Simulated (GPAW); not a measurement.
**Screening of a field by 1T-VSeTe monolayer**

Aim: the dipole that a field along the normal induces in 1T-VSeTe monolayer.

Method: GPAW, PAW setups; layer in a repeated cell with vacuum, relaxation of atoms and in-plane cell, in the first sound run; inputs show where later runs differ, in GPAW 26.7.0.

## 1. Starting point

The cell holds 3 atoms: 1 Te, 1 V and 1 Se. Its edges and angles: a = 3.465 Å, b = 3.465 Å, c = 21.582 Å, α = 90.0°, β = 90.0°, γ = 120.0°. Vacuum lies along c.

## 2. Relaxing the atoms

The atoms are relaxed first, since the surface dipole, and with it the work function, follows the positions of the outer layers.

run.py

```python
import json
import numpy as np
from ase import Atoms
from ase.filters import FrechetCellFilter
from ase.optimize import BFGS
from gpaw import GPAW, PW

slab = Atoms(
    ['Te', 'V', 'Se'],
    positions=[
        [1.73250, 1.00026, 9.00000],
        [0.00000, 0.00000, 10.92605],
        [-0.00000, 2.00052, 12.58205]],
    cell=[[3.465, 0.0, 0.0], [-1.7325, 3.00078, 0.0], [0.0, 0.0, 21.582]],
    pbc=[True, True, True],
    magmoms=[0.0, 1.0, 0.0])

slab.calc = GPAW(mode=PW(600), xc='PBE', kpts={'size': (9, 9, 1), 'gamma': True},
                 occupations={'name': 'fermi-dirac', 'width': 0.05}, nbands='160%',
                 convergence={'density': 1e-05}, maxiter=200,
                 symmetry={'tolerance': 1e-3}, txt='slab.txt')
result = {}
# The in-plane cell is free; stress needs a cell that repeats along all three vectors
path = []
opt = BFGS(FrechetCellFilter(slab, mask=[1, 1, 0, 0, 0, 1]), maxstep=0.2)
opt.attach(lambda: path.append((slab.get_potential_energy(), slab.positions.tolist(), slab.get_forces().tolist())))
result['relaxed'] = bool(opt.run(fmax=0.02, steps=45))
result['path'] = path
result['cell'] = slab.cell.tolist()
print('in-plane lattice', slab.cell.cellpar().round(4)[[0, 1, 5]])
energy = slab.get_potential_energy()
fermi = slab.calc.get_fermi_level()
v = slab.calc.get_electrostatic_potential().mean((0, 1)) - fermi
n = slab.calc.get_pseudo_density().mean((0, 1))
L = slab.cell[2, 2]
z = np.arange(len(v)) * L / len(v)
low, high = slab.positions[:, 2].min(), slab.positions[:, 2].max()
below, above = np.interp([low - 6.8, high + 6.8], z, v)
slopes = [np.interp(x, z, np.gradient(v, z)) for x in (low - 6.8, high + 6.8)]
eps = np.array([[slab.calc.get_eigenvalues(k, s) for k in range(len(slab.calc.get_ibz_k_points()))]
                for s in range(slab.calc.get_number_of_spins())]) - fermi
top, bottom = eps[eps < 0].max(), eps[eps > 0].min()
dipole = slab.get_dipole_moment()[2]
print(f'energy {energy:.4f} eV, Fermi level {fermi:.4f} eV, dipole {dipole:.5f} e A')
print(f'potential 6.8 A off the faces, from the Fermi level: lower {below:.4f} eV, upper {above:.4f} eV')
print(f'slope of the potential there: lower {slopes[0]:.5f}, upper {slopes[1]:.5f} eV/A')
print(f'nearest levels on the mesh: {top:.4f} and {bottom:.4f} eV')
print('magnetic moment', round(slab.get_magnetic_moment(), 3))
result.update(energy=energy, fermi=fermi, dipole=dipole, below=below, above=above, slopes=slopes, edges=[top, bottom],
              z=z.tolist(), v=v.tolist(), n=n.tolist(), positions=slab.positions.tolist(),
              forces=slab.get_forces(apply_constraint=False).tolist(), moments=slab.get_magnetic_moments().tolist())
json.dump(result, open('result.json', 'w'))
```

The run is started by

```console
$ OMP_NUM_THREADS=1 OPENBLAS_NUM_THREADS=1 python run.py
```

The program printed:

```text
Step          Energy          fmax
BFGS:    0      -16.546448        1.536098
BFGS:    1      -16.597893        1.291252
BFGS:    2      -16.699989        0.612716
BFGS:    3      -16.709910        0.342779
BFGS:    4      -16.714836        0.260046
BFGS:    5      -16.723138        0.164683
BFGS:    6      -16.724605        0.157949
BFGS:    7      -16.727904        0.107882
BFGS:    8      -16.729401        0.067413
BFGS:    9      -16.729993        0.019327
in-plane lattice [  3.4887   3.4887 120.    ]
energy -16.7247 eV, Fermi level -1.2163 eV, dipole -0.04216 e A
potential 6.8 A off the faces, from the Fermi level: lower 4.6812 eV, upper 4.8376 eV
slope of the potential there: lower -0.03329, upper -0.03341 eV/A
nearest levels on the mesh: -0.0339 and 0.0403 eV
magnetic moment 0.91
```

It took 12 min on 1 thread of Arm Neoverse V1, shared host; peak memory 0.48 GiB.

This step gave:

* dipole along the normal: -0.04216 e·Å
* levels nearest the Fermi level on the mesh: -0.03389, 0.04029 eV from the Fermi level
* site moments: -0.06570, 0.9172, -0.03049 μB
* sum of the site moments: 0.8210 μB

Table of electrostatic potential energy of an electron (without an applied field's), less the Fermi level, planar mean by z:

| z (Å) | electrostatic potential energy of an electron (without an applied field's), less the Fermi level, planar mean (eV) |
| --- | --- |
| 0.0 | 4.76 |
| 0.5 | 4.74 |
| 1.0 | 4.73 |
| 1.5 | 4.71 |
| 2.0 | 4.69 |
| 2.5 | 4.68 |
| 3.0 | 4.66 |
| 3.5 | 4.64 |
| 4.0 | 4.63 |
| 4.5 | 4.61 |
| 5.0 | 4.59 |
| 5.5 | 4.57 |
| 6.0 | 4.55 |
| 6.5 | 4.50 |
| 7.0 | 4.35 |
| 7.5 | 3.80 |
| 8.0 | 1.61 |
| 8.5 | -6.18 |
| 9.0 | -20.4 |
| 9.5 | -14.2 |
| 10.0 | -3.82 |
| 10.5 | -6.48 |
| 11.0 | -11.9 |
| 11.5 | -6.21 |
| 12.0 | -9.43 |
| 12.5 | -17.3 |
| 13.0 | -3.18 |
| 13.5 | 3.11 |
| 14.0 | 4.59 |
| 14.5 | 4.90 |
| 15.0 | 4.96 |
| 15.5 | 4.96 |
| 16.0 | 4.94 |
| 16.5 | 4.93 |
| 17.0 | 4.91 |
| 17.5 | 4.90 |
| 18.0 | 4.88 |
| 18.5 | 4.86 |
| 19.0 | 4.84 |
| 19.5 | 4.83 |
| 20.0 | 4.81 |
| 20.5 | 4.79 |
| 21.0 | 4.78 |

Pseudo valence density, planar mean against z:

| z (Å) | pseudo valence density, planar mean (e/Å³) |
| --- | --- |
| 5.5 | 1.1e-4 |
| 6.0 | 4.6e-4 |
| 6.5 | 0.00188 |
| 7.0 | 0.00781 |
| 7.5 | 0.0319 |
| 8.0 | 0.117 |
| 8.5 | 0.286 |
| 9.0 | 0.141 |
| 9.5 | 0.311 |
| 10.0 | 0.314 |
| 10.5 | 0.556 |
| 11.0 | 1.38 |
| 11.5 | 0.523 |
| 12.0 | 0.417 |
| 12.5 | 0.230 |
| 13.0 | 0.296 |
| 13.5 | 0.0949 |
| 14.0 | 0.0216 |
| 14.5 | 0.00465 |
| 15.0 | 0.00104 |
| 15.5 | 2.4e-4 |
| 16.0 | 5.6e-5 |

Site moment by atom:

| atom | site moment (μB) |
| --- | --- |
| Te1 | -0.066 |
| V2 | 0.917 |
| Se3 | -0.030 |

The relaxation lowered the energy of the cell by 0.183 eV (energies extrapolated to zero smearing; the optimiser's log prints free energies). The largest force left on a free atom is 0.019 eV/Å.

## 3. The slab's potential

The work function is the vacuum plateau of the electrostatic potential less the Fermi level; a dipole layer lets the two faces have plateaus of their own.

This step: GPAW, PAW setups; slab in vacuum (GPAW 26.7.0).

The cell differs from the one that the last finished run ended in (c 21.582 → 21.293 Å).

Changes to run.py since step 2:

```diff
@@ -3,4 +3,2 @@
 from ase import Atoms
-from ase.filters import FrechetCellFilter
-from ase.optimize import BFGS
 from gpaw import GPAW, PW
@@ -10,22 +8,15 @@
     positions=[
-        [1.73250, 1.00026, 9.00000],
-        [0.00000, 0.00000, 10.92605],
-        [-0.00000, 2.00052, 12.58205]],
-    cell=[[3.465, 0.0, 0.0], [-1.7325, 3.00078, 0.0], [0.0, 0.0, 21.582]],
-    pbc=[True, True, True],
+        [1.74436, 1.00711, 9.00000],
+        [0.00000, -0.00000, 10.83149],
+        [-0.00000, 2.01422, 12.29283]],
+    cell=[[3.48872, -0.0, 0.0], [-1.74436, 3.02132, 0.0], [0.0, 0.0, 21.2928]],
+    pbc=[True, True, False],
     magmoms=[0.0, 1.0, 0.0])
 
-slab.calc = GPAW(mode=PW(600), xc='PBE', kpts={'size': (9, 9, 1), 'gamma': True},
+slab.calc = GPAW(mode=PW(400), xc='PBE', kpts={'size': (9, 9, 1), 'gamma': True},
                  occupations={'name': 'fermi-dirac', 'width': 0.05}, nbands='160%',
                  convergence={'density': 1e-05}, maxiter=200,
+                 poissonsolver={'dipolelayer': 'xy'},
                  symmetry={'tolerance': 1e-3}, txt='slab.txt')
 result = {}
-# The in-plane cell is free; stress needs a cell that repeats along all three vectors
-path = []
-opt = BFGS(FrechetCellFilter(slab, mask=[1, 1, 0, 0, 0, 1]), maxstep=0.2)
-opt.attach(lambda: path.append((slab.get_potential_energy(), slab.positions.tolist(), slab.get_forces().tolist())))
-result['relaxed'] = bool(opt.run(fmax=0.02, steps=45))
-result['path'] = path
-result['cell'] = slab.cell.tolist()
-print('in-plane lattice', slab.cell.cellpar().round(4)[[0, 1, 5]])
 energy = slab.get_potential_energy()
```

The program printed:

```text
energy -16.6863 eV, Fermi level -1.1709 eV, dipole -0.03104 e A
potential 6.8 A off the faces, from the Fermi level: lower 4.4990 eV, upper 5.0286 eV
slope of the potential there: lower 0.00007, upper -0.00003 eV/A
nearest levels on the mesh: -0.0348 and 0.0390 eV
magnetic moment 0.908
```

The job ended after 66 s (1 thread; peak memory 0.25 GiB).

This step gave:

| Item | Value |
| --- | --- |
| dipole along the normal | -0.03104 e·Å |
| levels nearest the Fermi level on the mesh | -0.03483, 0.03898 eV from the Fermi level |
| upper work function | 5.029 eV |
| lower work function | 4.499 eV |
| site moments | -0.06547, 0.9143, -0.03023 μB |
| sum of the site moments | 0.8186 μB |

Table of electrostatic potential energy of an electron (without an applied field's), less the Fermi level, planar mean by z:

| z (Å) | electrostatic potential energy of an electron (without an applied field's), less the Fermi level, planar mean (eV) |
| --- | --- |
| 0.0 | 4.76 |
| 0.5 | 4.50 |
| 1.0 | 4.50 |
| 1.5 | 4.50 |
| 2.0 | 4.50 |
| 2.5 | 4.50 |
| 3.0 | 4.50 |
| 3.5 | 4.50 |
| 4.0 | 4.50 |
| 4.5 | 4.50 |
| 5.0 | 4.50 |
| 5.5 | 4.50 |
| 6.0 | 4.48 |
| 6.5 | 4.44 |
| 7.0 | 4.25 |
| 7.5 | 3.47 |
| 8.0 | 0.404 |
| 8.5 | -9.77 |
| 9.0 | -21.5 |
| 9.5 | -10.5 |
| 10.0 | -3.34 |
| 10.5 | -8.56 |
| 11.0 | -11.0 |
| 11.5 | -5.45 |
| 12.0 | -12.8 |
| 12.5 | -14.2 |
| 13.0 | -0.690 |
| 13.5 | 3.73 |
| 14.0 | 4.74 |
| 14.5 | 4.97 |
| 15.0 | 5.01 |
| 15.5 | 5.03 |
| 16.0 | 5.03 |
| 16.5 | 5.03 |
| 17.0 | 5.03 |
| 17.5 | 5.03 |
| 18.0 | 5.03 |
| 18.5 | 5.03 |
| 19.0 | 5.03 |
| 19.5 | 5.03 |
| 20.0 | 5.03 |
| 20.5 | 5.03 |
| 21.0 | 4.97 |

The pseudo valence density, planar mean by z:

| z (Å) | pseudo valence density, planar mean (e/Å³) |
| --- | --- |
| 5.0 | 4.2e-5 |
| 5.5 | 1.7e-4 |
| 6.0 | 6.7e-4 |
| 6.5 | 0.00278 |
| 7.0 | 0.0112 |
| 7.5 | 0.0454 |
| 8.0 | 0.158 |
| 8.5 | 0.303 |
| 9.0 | 0.124 |
| 9.5 | 0.341 |
| 10.0 | 0.303 |
| 10.5 | 0.822 |
| 11.0 | 1.20 |
| 11.5 | 0.424 |
| 12.0 | 0.372 |
| 12.5 | 0.289 |
| 13.0 | 0.237 |
| 13.5 | 0.0675 |
| 14.0 | 0.0150 |
| 14.5 | 0.00316 |
| 15.0 | 7.3e-4 |
| 15.5 | 1.6e-4 |
| 16.0 | 3.9e-5 |

The potential is flat to 6.6e-5 eV/Å where it is read, so the vacuum is wide enough.

## 4. In a field

A uniform field along the normal polarises the slab; the atoms stay fixed, so this is the electronic response alone.

Changes to run.py since step 3:

```diff
@@ -4,2 +4,3 @@
 from gpaw import GPAW, PW
+from gpaw.external import ConstantElectricField
 
@@ -19,2 +20,3 @@
                  poissonsolver={'dipolelayer': 'xy'},
+                 external=ConstantElectricField(-0.2, [0, 0, 1]),
                  symmetry={'tolerance': 1e-3}, txt='slab.txt')
```

The program printed:

```text
energy -16.6991 eV, Fermi level -1.1557 eV, dipole -0.09794 e A
potential 6.8 A off the faces, from the Fermi level: lower 3.9015 eV, upper 5.5828 eV
slope of the potential there: lower 0.00007, upper -0.00003 eV/A
nearest levels on the mesh: -0.0387 and 0.0393 eV
magnetic moment 0.906
```

The job ended after 3.9 min (1 thread; peak memory 0.36 GiB).

Numbers from this step:

```yaml
dipole_along_the_normal: -0.09794 e·Å
levels_nearest_the_fermi_level_on_the_mesh: -0.03871, 0.03930 eV from the Fermi level
site_moments: -0.06549, 0.9123, -0.03057 μB
sum_of_the_site_moments: 0.8162 μB
potential_below_the_slab_the_applied_field_s_own_ramp_left_out: 3.902 eV from the Fermi level
potential_above_the_slab_the_applied_field_s_own_ramp_left_out: 5.583 eV from the Fermi level
```

Electrostatic potential energy of an electron (without an applied field's), less the Fermi level, planar mean against z:

| z (Å) | electrostatic potential energy of an electron (without an applied field's), less the Fermi level, planar mean (eV) |
| --- | --- |
| 0 | 4.74 |
| 1 | 3.90 |
| 2 | 3.90 |
| 3 | 3.90 |
| 4 | 3.90 |
| 5 | 3.90 |
| 6 | 3.89 |
| 7 | 3.67 |
| 8 | -0.0900 |
| 9 | -21.8 |
| 10 | -3.46 |
| 11 | -11.0 |
| 12 | -12.6 |
| 13 | -0.247 |
| 14 | 5.28 |
| 15 | 5.57 |
| 16 | 5.58 |
| 17 | 5.58 |
| 18 | 5.58 |
| 19 | 5.58 |
| 20 | 5.58 |
| 21 | 5.39 |

The dipole is now -0.0979 e Å, against -0.031 in the run without a field.

## 5. In a field

Changes to run.py since step 4:

```diff
@@ -20,3 +20,3 @@
                  poissonsolver={'dipolelayer': 'xy'},
-                 external=ConstantElectricField(-0.2, [0, 0, 1]),
+                 external=ConstantElectricField(-0.1, [0, 0, 1]),
                  symmetry={'tolerance': 1e-3}, txt='slab.txt')
```

The program printed:

```text
energy -16.6910 eV, Fermi level -1.1628 eV, dipole -0.06440 e A
potential 6.8 A off the faces, from the Fermi level: lower 4.1995 eV, upper 5.3050 eV
slope of the potential there: lower 0.00007, upper -0.00003 eV/A
nearest levels on the mesh: -0.0365 and 0.0389 eV
magnetic moment 0.907
```

The job ended after 3.9 min (1 thread; peak memory 0.36 GiB).

This step gave:

```
dipole along the normal                                         : -0.06440 e·Å
levels nearest the Fermi level on the mesh                      : -0.03650, 0.03886 eV from the Fermi level
site moments                                                    : -0.06549, 0.9133, -0.03041 μB
sum of the site moments                                         : 0.8174 μB
potential below the slab, the applied field's own ramp left out : 4.200 eV from the Fermi level
potential above the slab, the applied field's own ramp left out : 5.305 eV from the Fermi level
```

Table of electrostatic potential energy of an electron (without an applied field's), less the Fermi level, planar mean by z:

| z (Å) | electrostatic potential energy of an electron (without an applied field's), less the Fermi level, planar mean (eV) |
| --- | --- |
| 0 | 4.75 |
| 1 | 4.20 |
| 2 | 4.20 |
| 3 | 4.20 |
| 4 | 4.20 |
| 5 | 4.20 |
| 6 | 4.19 |
| 7 | 3.96 |
| 8 | 0.157 |
| 9 | -21.6 |
| 10 | -3.40 |
| 11 | -11.0 |
| 12 | -12.7 |
| 13 | -0.468 |
| 14 | 5.01 |
| 15 | 5.29 |
| 16 | 5.30 |
| 17 | 5.31 |
| 18 | 5.31 |
| 19 | 5.31 |
| 20 | 5.30 |
| 21 | 5.18 |

The dipole is now -0.0644 e Å, against -0.031 in the run without a field.

## 6. Field on

Changes to run.py since step 5:

```diff
@@ -20,3 +20,3 @@
                  poissonsolver={'dipolelayer': 'xy'},
-                 external=ConstantElectricField(-0.1, [0, 0, 1]),
+                 external=ConstantElectricField(-0.05, [0, 0, 1]),
                  symmetry={'tolerance': 1e-3}, txt='slab.txt')
```

The program printed:

```text
energy -16.6882 eV, Fermi level -1.1668 eV, dipole -0.04763 e A
potential 6.8 A off the faces, from the Fermi level: lower 4.3491 eV, upper 5.1666 eV
slope of the potential there: lower 0.00007, upper -0.00003 eV/A
nearest levels on the mesh: -0.0354 and 0.0386 eV
magnetic moment 0.908
```

Elapsed: 3.9 min, on 1 thread; peak memory 0.36 GiB.

Electrostatic potential energy of an electron (without an applied field's), less the Fermi level, planar mean against z:

| z (Å) | electrostatic potential energy of an electron (without an applied field's), less the Fermi level, planar mean (eV) |
| --- | --- |
| 0.0 | 4.76 |
| 0.5 | 4.35 |
| 1.0 | 4.35 |
| 1.5 | 4.35 |
| 2.0 | 4.35 |
| 2.5 | 4.35 |
| 3.0 | 4.35 |
| 3.5 | 4.35 |
| 4.0 | 4.35 |
| 4.5 | 4.35 |
| 5.0 | 4.35 |
| 5.5 | 4.35 |
| 6.0 | 4.33 |
| 6.5 | 4.29 |
| 7.0 | 4.10 |
| 7.5 | 3.33 |
| 8.0 | 0.280 |
| 8.5 | -9.87 |
| 9.0 | -21.6 |
| 9.5 | -10.5 |
| 10.0 | -3.37 |
| 10.5 | -8.56 |
| 11.0 | -11.0 |
| 11.5 | -5.40 |
| 12.0 | -12.8 |
| 12.5 | -14.1 |
| 13.0 | -0.579 |
| 13.5 | 3.86 |
| 14.0 | 4.88 |
| 14.5 | 5.10 |
| 15.0 | 5.15 |
| 15.5 | 5.16 |
| 16.0 | 5.17 |
| 16.5 | 5.17 |
| 17.0 | 5.17 |
| 17.5 | 5.17 |
| 18.0 | 5.17 |
| 18.5 | 5.17 |
| 19.0 | 5.17 |
| 19.5 | 5.17 |
| 20.0 | 5.17 |
| 20.5 | 5.17 |
| 21.0 | 5.07 |

## 7. Field on

Changes to run.py since step 6:

```diff
@@ -20,3 +20,3 @@
                  poissonsolver={'dipolelayer': 'xy'},
-                 external=ConstantElectricField(-0.05, [0, 0, 1]),
+                 external=ConstantElectricField(0.05, [0, 0, 1]),
                  symmetry={'tolerance': 1e-3}, txt='slab.txt')
```

The program printed:

```text
energy -16.6851 eV, Fermi level -1.1754 eV, dipole -0.01407 e A
potential 6.8 A off the faces, from the Fermi level: lower 4.6495 eV, upper 4.8909 eV
slope of the potential there: lower 0.00006, upper -0.00003 eV/A
nearest levels on the mesh: -0.0333 and 0.0381 eV
magnetic moment 0.909
```

Wall time 4 min (1 thread); peak memory 0.37 GiB.

## 8. Field on

Changes to run.py since step 7:

```diff
@@ -20,3 +20,3 @@
                  poissonsolver={'dipolelayer': 'xy'},
-                 external=ConstantElectricField(0.05, [0, 0, 1]),
+                 external=ConstantElectricField(0.1, [0, 0, 1]),
                  symmetry={'tolerance': 1e-3}, txt='slab.txt')
```

The program printed:

```text
energy -16.6848 eV, Fermi level -1.1800 eV, dipole 0.00272 e A
potential 6.8 A off the faces, from the Fermi level: lower 4.8003 eV, upper 4.7534 eV
slope of the potential there: lower 0.00006, upper -0.00004 eV/A
nearest levels on the mesh: -0.0322 and 0.0378 eV
magnetic moment 0.91
```

Elapsed: 3.9 min, on 1 thread; peak memory 0.37 GiB.

The dipole is now 0.00272 e Å, against -0.031 in the run without a field.

(Part 1 of 2 ends here.)

[Logs are printed without paths, hosts, clocks, repeated set-up lines and the standing remarks that a program may print on its own settings, such as how far it seeks lower states.]

[Hosts, paths, dates, database ids (printed as entryN), source tags and the programs' standing remarks are cut or masked in the printed files.]
